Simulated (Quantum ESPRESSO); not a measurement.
**BaLiF3 (Pm-3m): zone-centre phonons**

Aim: the zone-centre modes of BaLiF3 (Pm-3m).

Main program and level: Quantum ESPRESSO 7.5; DFT LDA, scalar-relativistic, plane waves, PseudoDojo norm-conserving pseudopotentials.

## (1) Starting point

It takes space group Pm-3m (No. 221, cubic). The conventional cell has a = 3.989 Å, b = 3.989 Å, c = 3.989 Å, α = 90.00°, β = 90.00°, γ = 90.00°. Nearest to Ba lie 12 F at 2.82 Å. Nearest to Li lie 6 F at 1.99 Å. Nearest to F lie 2 Li at 1.99 Å and 4 Ba at 2.82 Å. Farther neighbours and most contacts between anions are not listed.

Coordinates:

```
Ba Li F
1.0
     3.98858    0.00000    0.00000
     0.00000    3.98858    0.00000
     0.00000    0.00000    3.98858
Ba Li F
1 1 3
Direct
  0.00000 0.00000 0.00000
  0.50000 0.50000 0.50000
  0.00000 0.50000 0.50000
  0.50000 0.50000 0.00000
  0.50000 0.00000 0.50000
```

## (2) A probe with smearing

Before anything dear is run, a loose run with smearing shows whether this is a metal and how far the cell is from rest.

probe.in

```
&control
   calculation = 'scf'
   prefix = 'x'
   outdir = './tmp'
   pseudo_dir = './pseudo'
   tprnfor = .true.
   tstress = .true.
   verbosity = 'high'
/
&system
   ibrav = 1
   celldm(1) = 7.53732693
   nat = 5
   ntyp = 3
   ecutwfc = 92.0
   occupations = 'smearing'
   smearing = 'gaussian'
   degauss = 0.01
/
&electrons
   conv_thr = 1.0d-07
   mixing_beta = 0.7
   electron_maxstep = 100
/
ATOMIC_SPECIES
 Ba    137.3270  Ba.upf
 Li      6.9400  Li.upf
 F      18.9984  F.upf
ATOMIC_POSITIONS crystal
 Ba     0.000000000   0.000000000   0.000000000
 Li     0.500000000   0.500000000   0.500000000
 F      0.000000000   0.500000000   0.500000000
 F      0.500000000   0.500000000   0.000000000
 F      0.500000000   0.000000000   0.500000000
K_POINTS automatic
 4 4 4 0 0 0
```

Launch:

```console
OMP_NUM_THREADS=1 mpirun -n 4 pw.x -nk 4 -in probe.in > probe.out
```

What it wrote:

```text
[banners, grids, parts of the stress and lines that vanish by symmetry left out]
Program PWSCF v.7.5
     bravais-lattice index     =            1
     lattice parameter (alat)  =       7.5373  a.u.
[...]
kinetic-energy cutoff     =      92.0000  Ry
     charge density cutoff     =     368.0000  Ry
     scf convergence threshold =      1.0E-07
[...]
Exchange-correlation= SLA  PW   NOGX NOGC
                           (   1   4   0   0   0   0   0)
[...]
48 Sym. Ops., with inversion, found
[...]
(     0          1          0      )
                  (     0          0          1      )
[...]
(  0.0000000  1.0000000  0.0000000 )
                  (  0.0000000  0.0000000  1.0000000 )
[...]
(     0         -1          0      )
                  (     0          0          1      )
[...]
( -1.0000000  0.0000000  0.0000000 )
                  (  0.0000000  1.0000000  0.0000000 )
[...]
number of k points=    10  Gaussian smearing, width (Ry)=  0.0100
[...]
End of self-consistent calculation
[...]
the Fermi energy is     7.7513 ev
!    total energy              =    -218.83598482 Ry
[...]
convergence has been achieved in   7 iterations
[...]
atom    1 type  1   force =     0.00000000    0.00000000    0.00000000
     atom    2 type  2   force =     0.00000000    0.00000000    0.00000000
     atom    3 type  3   force =     0.00000000    0.00000000    0.00000000
     atom    4 type  3   force =     0.00000000    0.00000000    0.00000000
     atom    5 type  3   force =     0.00000000    0.00000000    0.00000000
[...]
Total force =     0.000000     Total SCF correction =     0.000000
[...]
total   stress  (Ry/bohr**3)                   (kbar)     P=      -57.46
[...]
XML data file, charge density, pseudopotentials, collected wavefunctions

   JOB DONE.
```

Elapsed: 7.2 s, on 4 MPI ranks of Intel Xeon Platinum 8488C (Sapphire Rapids), shared host.

Read from the output:

```yaml
volume_per_atom: 12.69 Å³
pressure: -5.746 GPa
gap_on_the_k_mesh: 6.550 eV
```

A gap of 6.6 eV opens on this mesh, so the crystal is taken as an insulator; the start stands at -5.7 GPa.

## (3) Relaxing the cell and atoms

The relaxation runs at a cutoff a fifth above that of the response, since stress converges more slowly with the basis than frequencies do. Forces and stress are brought to rest with tight thresholds.

relax.in

```
&control
   calculation = 'vc-relax'
   prefix = 'x'
   outdir = './tmp'
   pseudo_dir = './pseudo'
   tprnfor = .true.
   tstress = .true.
   forc_conv_thr = 2.0d-05
   etot_conv_thr = 1.0d-07
   nstep = 40
/
&system
   ibrav = 1
   celldm(1) = 7.53732693
   nat = 5
   ntyp = 3
   ecutwfc = 110
   occupations = 'fixed'
   nbnd = 19
/
&electrons
   conv_thr = 1.0d-11
   mixing_beta = 0.7
   electron_maxstep = 100
/
&ions
/
&cell
   press_conv_thr = 0.2
/
ATOMIC_SPECIES
 Ba    137.3270  Ba.upf
 Li      6.9400  Li.upf
 F      18.9984  F.upf
ATOMIC_POSITIONS crystal
 Ba     0.000000000   0.000000000   0.000000000
 Li     0.500000000   0.500000000   0.500000000
 F      0.000000000   0.500000000   0.500000000
 F      0.500000000   0.500000000   0.000000000
 F      0.500000000   0.000000000   0.500000000
K_POINTS automatic
 6 6 6 0 0 0
```

Launch:

```console
OMP_NUM_THREADS=1 mpirun -n 4 pw.x -nk 4 -in relax.in > relax.out
```

What it wrote:

```text
[banners, grids, parts of the stress and lines that vanish by symmetry left out]
[banner, memory and clock lines left out]
Program PWSCF v.7.5

[...]
kinetic-energy cutoff     =     110.0000  Ry
     charge density cutoff     =     440.0000  Ry
     scf convergence threshold =      1.0E-11
[...]
energy convergence thresh.=      1.0E-07
     force convergence thresh. =      2.0E-05
     press convergence thresh. =      2.0E-01
     Exchange-correlation= SLA  PW   NOGX NOGC
                           (   1   4   0   0   0   0   0)
[...]
48 Sym. Ops., with inversion, found
[...]
number of k points=    20
[...]
End of self-consistent calculation
[...]
highest occupied, lowest unoccupied level (ev):     4.5474   11.0980
!    total energy              =    -218.83605773 Ry
[...]
convergence has been achieved in  12 iterations
[...]
atom    1 type  1   force =     0.00000000    0.00000000    0.00000000
     atom    2 type  2   force =     0.00000000    0.00000000    0.00000000
     atom    3 type  3   force =     0.00000000    0.00000000    0.00000000
     atom    4 type  3   force =     0.00000000    0.00000000    0.00000000
     atom    5 type  3   force =     0.00000000    0.00000000    0.00000000
     Total force =     0.000000     Total SCF correction =     0.000000
[...]
total   stress  (Ry/bohr**3)                   (kbar)     P=      -57.14
[...]
number of bfgs steps    =   0
[...]
CELL_PARAMETERS (alat=  7.53732693)
[...]
ATOMIC_POSITIONS (crystal)
Ba               0.0000000000        0.0000000000        0.0000000000
Li               0.5000000000        0.5000000000        0.5000000000
F                0.0000000000        0.5000000000        0.5000000000
F                0.5000000000        0.5000000000        0.0000000000
[...]
New effective cutoffs (rho, wfc):  448.54  112.16
[...]
End of self-consistent calculation
[...]
highest occupied, lowest unoccupied level (ev):     4.8821   11.4754
!    total energy              =    -218.84002511 Ry
[...]
convergence has been achieved in   7 iterations
[...]
atom    1 type  1   force =     0.00000000    0.00000000    0.00000000
     atom    2 type  2   force =     0.00000000    0.00000000    0.00000000
     atom    3 type  3   force =     0.00000000    0.00000000    0.00000000
     atom    4 type  3   force =     0.00000000    0.00000000    0.00000000
     atom    5 type  3   force =     0.00000000    0.00000000    0.00000000
     Total force =     0.000000     Total SCF correction =     0.000000
[...]
total   stress  (Ry/bohr**3)                   (kbar)     P=      -36.75
[...]
number of bfgs steps    =   1
[...]
CELL_PARAMETERS (alat=  7.53732693)
[...]
ATOMIC_POSITIONS (crystal)
[...]
New effective cutoffs (rho, wfc):  462.03  115.53
[...]
End of self-consistent calculation
[...]
highest occupied, lowest unoccupied level (ev):     5.4167   12.0676
!    total energy              =    -218.84235375 Ry
[...]
convergence has been achieved in   9 iterations
[...]
atom    1 type  1   force =     0.00000000    0.00000000    0.00000000
     atom    2 type  2   force =     0.00000000    0.00000000    0.00000000
     atom    3 type  3   force =     0.00000000    0.00000000    0.00000000
     atom    4 type  3   force =     0.00000000    0.00000000    0.00000000
[...]
Total force =     0.000000     Total SCF correction =     0.000000
[...]
total   stress  (Ry/bohr**3)                   (kbar)     P=        0.48
[...]
number of bfgs steps    =   2
[...]
CELL_PARAMETERS (alat=  7.53732693)
[...]
ATOMIC_POSITIONS (crystal)
[...]
New effective cutoffs (rho, wfc):  461.86  115.49
[...]
End of self-consistent calculation
[...]
highest occupied, lowest unoccupied level (ev):     5.4098   12.0600
!    total energy              =    -218.84235408 Ry
[...]
convergence has been achieved in   5 iterations
[...]
Total force =     0.000000     Total SCF correction =     0.000000
[...]
total   stress  (Ry/bohr**3)                   (kbar)     P=       -0.04
[...]
number of bfgs steps    =   3
[...]
small trust_radius: resetting bfgs history
[...]
CELL_PARAMETERS (alat=  7.53732693)
[...]
ATOMIC_POSITIONS (crystal)
[...]
New effective cutoffs (rho, wfc):  461.87  115.49
[...]
End of self-consistent calculation
[...]
highest occupied, lowest unoccupied level (ev):     5.4101   12.0603
!    total energy              =    -218.84235408 Ry
[...]
convergence has been achieved in   3 iterations
[...]
atom    3 type  3   force =     0.00000000    0.00000000    0.00000000
     atom    4 type  3   force =     0.00000000    0.00000000    0.00000000
     atom    5 type  3   force =     0.00000000    0.00000000    0.00000000
     Total force =     0.000000     Total SCF correction =     0.000000
[...]
total   stress  (Ry/bohr**3)                   (kbar)     P=       -0.02
[...]
bfgs converged in   5 scf cycles and   4 bfgs steps
[...]
End of BFGS Geometry Optimization
     Final enthalpy           =    -218.8423540768 Ry
     File ./tmp/x.bfgs deleted, as requested
[...]
CELL_PARAMETERS (alat=  7.53732693)
[...]
ATOMIC_POSITIONS (crystal)
[...]
F                0.5000000000        0.5000000000        0.0000000000
F                0.5000000000        0.0000000000        0.5000000000
[...]
Final scf calculation at the relaxed structure.
[...]
kinetic-energy cutoff     =     110.0000  Ry
     charge density cutoff     =     440.0000  Ry
     scf convergence threshold =      1.0E-13
[...]
press convergence thresh. =      2.0E-01
     Exchange-correlation= SLA  PW   NOGX NOGC
                           (   1   4   0   0   0   0   0)
[...]
48 Sym. Ops., with inversion, found
[...]
number of k points=    20
[...]
End of self-consistent calculation
[...]
highest occupied, lowest unoccupied level (ev):     5.4101   12.0603
!    total energy              =    -218.84235197 Ry
[...]
convergence has been achieved in  14 iterations
[...]
atom    1 type  1   force =     0.00000000    0.00000000    0.00000000
     atom    2 type  2   force =     0.00000000    0.00000000    0.00000000
     atom    3 type  3   force =     0.00000000    0.00000000    0.00000000
     atom    4 type  3   force =     0.00000000    0.00000000    0.00000000
     atom    5 type  3   force =     0.00000000    0.00000000    0.00000000
     Total force =     0.000000     Total SCF correction =     0.000000
[...]
total   stress  (Ry/bohr**3)                   (kbar)     P=       -0.01
[...]
XML data file, charge density, pseudopotentials, collected wavefunctions
```

Elapsed: 78 s, on 4 MPI ranks.

Step by step:

```
step  energy less that of the first step (eV)  largest force (eV/Å)  pressure (GPa)  volume (Å³)
   1                                   0.0000                0.0000           -5.71        63.45
   2                                  -0.0540                0.0000           -3.67        61.62
   3                                  -0.0857                0.0000            0.05        58.94
   4                                  -0.0857                0.0000            0.00        58.98
   5                                  -0.0857                0.0000            0.00        58.98
   6                                  -0.0856                0.0000            0.00        58.98
```

```
conventional cell, symmetrised  before  after  change
                         a (Å)   3.989  3.892  -2.4 %
                         b (Å)   3.989  3.892  -2.4 %
                         c (Å)   3.989  3.892  -2.4 %
              volume (Å³/atom)   12.69  11.80  -7.1 %
```

Final coordinates:

```cif
data_structure
_symmetry_space_group_name_H-M 'P 1'
_symmetry_Int_Tables_number 1
_cell_length_a 3.8925
_cell_length_b 3.8925
_cell_length_c 3.8925
_cell_angle_alpha 90.000
_cell_angle_beta 90.000
_cell_angle_gamma 90.000
_cell_volume 58.98
loop_
_atom_site_label
_atom_site_type_symbol
_atom_site_fract_x
_atom_site_fract_y
_atom_site_fract_z
_atom_site_occupancy
Ba1 Ba 0.00000 0.00000 0.00000 1
Li2 Li 0.50000 0.50000 0.50000 1
F3 F 0.00000 0.50000 0.50000 1
F4 F 0.50000 0.50000 0.00000 1
F5 F 0.50000 0.00000 0.50000 1
```

The last row of the table of steps is pw.x's closing run on a basis chosen anew for the final cell, so its energy can jump.

Numbers from this step:

```
volume per atom   : 11.80 Å³
pressure          : -0.001 GPa
gap on the k-mesh : 6.650 eV
```

The volume changes by -7.1 % from the cell with which this run began.

## (4) Self-consistent run for the response

Perturbation theory inherits every error of the wavefunctions, so the threshold is set near the limit of the arithmetic. With a gap, occupations are fixed, which also allows the response to an electric field.

scf.in

```
&control
   calculation = 'scf'
   prefix = 'x'
   outdir = './tmp'
   pseudo_dir = './pseudo'
   tprnfor = .true.
   tstress = .true.
/
&system
   ibrav = 1
   celldm(1) = 7.35567489
   nat = 5
   ntyp = 3
   ecutwfc = 92.0
   occupations = 'fixed'
   nbnd = 19
/
&electrons
   conv_thr = 1.0d-12
   mixing_beta = 0.7
   electron_maxstep = 100
/
ATOMIC_SPECIES
 Ba    137.3270  Ba.upf
 Li      6.9400  Li.upf
 F      18.9984  F.upf
ATOMIC_POSITIONS crystal
 Ba     0.000000000   0.000000000   0.000000000
 Li     0.500000000   0.500000000   0.500000000
 F      0.000000000   0.500000000   0.500000000
 F      0.500000000   0.500000000   0.000000000
 F      0.500000000   0.000000000   0.500000000
K_POINTS automatic
 8 8 8 0 0 0
```

Launch:

```console
OMP_NUM_THREADS=1 mpirun -n 4 pw.x -nk 4 -in scf.in > scf.out
```

What it wrote:

```text
[banners, grids, parts of the stress and lines that vanish by symmetry left out]
[banner, memory and clock lines left out]
Program PWSCF v.7.5

[...]
kinetic-energy cutoff     =      92.0000  Ry
     charge density cutoff     =     368.0000  Ry
     scf convergence threshold =      1.0E-12
[...]
Exchange-correlation= SLA  PW   NOGX NOGC
                           (   1   4   0   0   0   0   0)
[...]
48 Sym. Ops., with inversion, found
[...]
number of k points=    35
[...]
End of self-consistent calculation
[...]
highest occupied, lowest unoccupied level (ev):     5.4101   12.0603
!    total energy              =    -218.84228620 Ry
[...]
convergence has been achieved in  12 iterations
[...]
atom    1 type  1   force =     0.00000000    0.00000000    0.00000000
     atom    2 type  2   force =     0.00000000    0.00000000    0.00000000
     atom    3 type  3   force =     0.00000000    0.00000000    0.00000000
     atom    4 type  3   force =     0.00000000    0.00000000    0.00000000
     atom    5 type  3   force =     0.00000000    0.00000000    0.00000000
     Total force =     0.000000     Total SCF correction =     0.000000
[...]
total   stress  (Ry/bohr**3)                   (kbar)     P=       -0.11
[...]
XML data file, charge density, pseudopotentials, collected wavefunctions
```

Wall time 21 s (4 MPI ranks); 83 s of CPU time.

This step gave:

```
pressure : -0.01100 GPa
```

The cell stands at -0.011 GPa, close enough for phonons.

[end of part 1 of 4]

[Host names and launcher messages were left out of these logs when they were recorded.]

[Logs are printed without paths, hosts, clocks, repeated set-up lines and the standing remarks that a program may print on its own settings, such as how far it seeks lower states.]

[Hosts, paths, dates, database ids (printed as entryN), source tags and the programs' standing remarks are cut or masked in the printed files.]
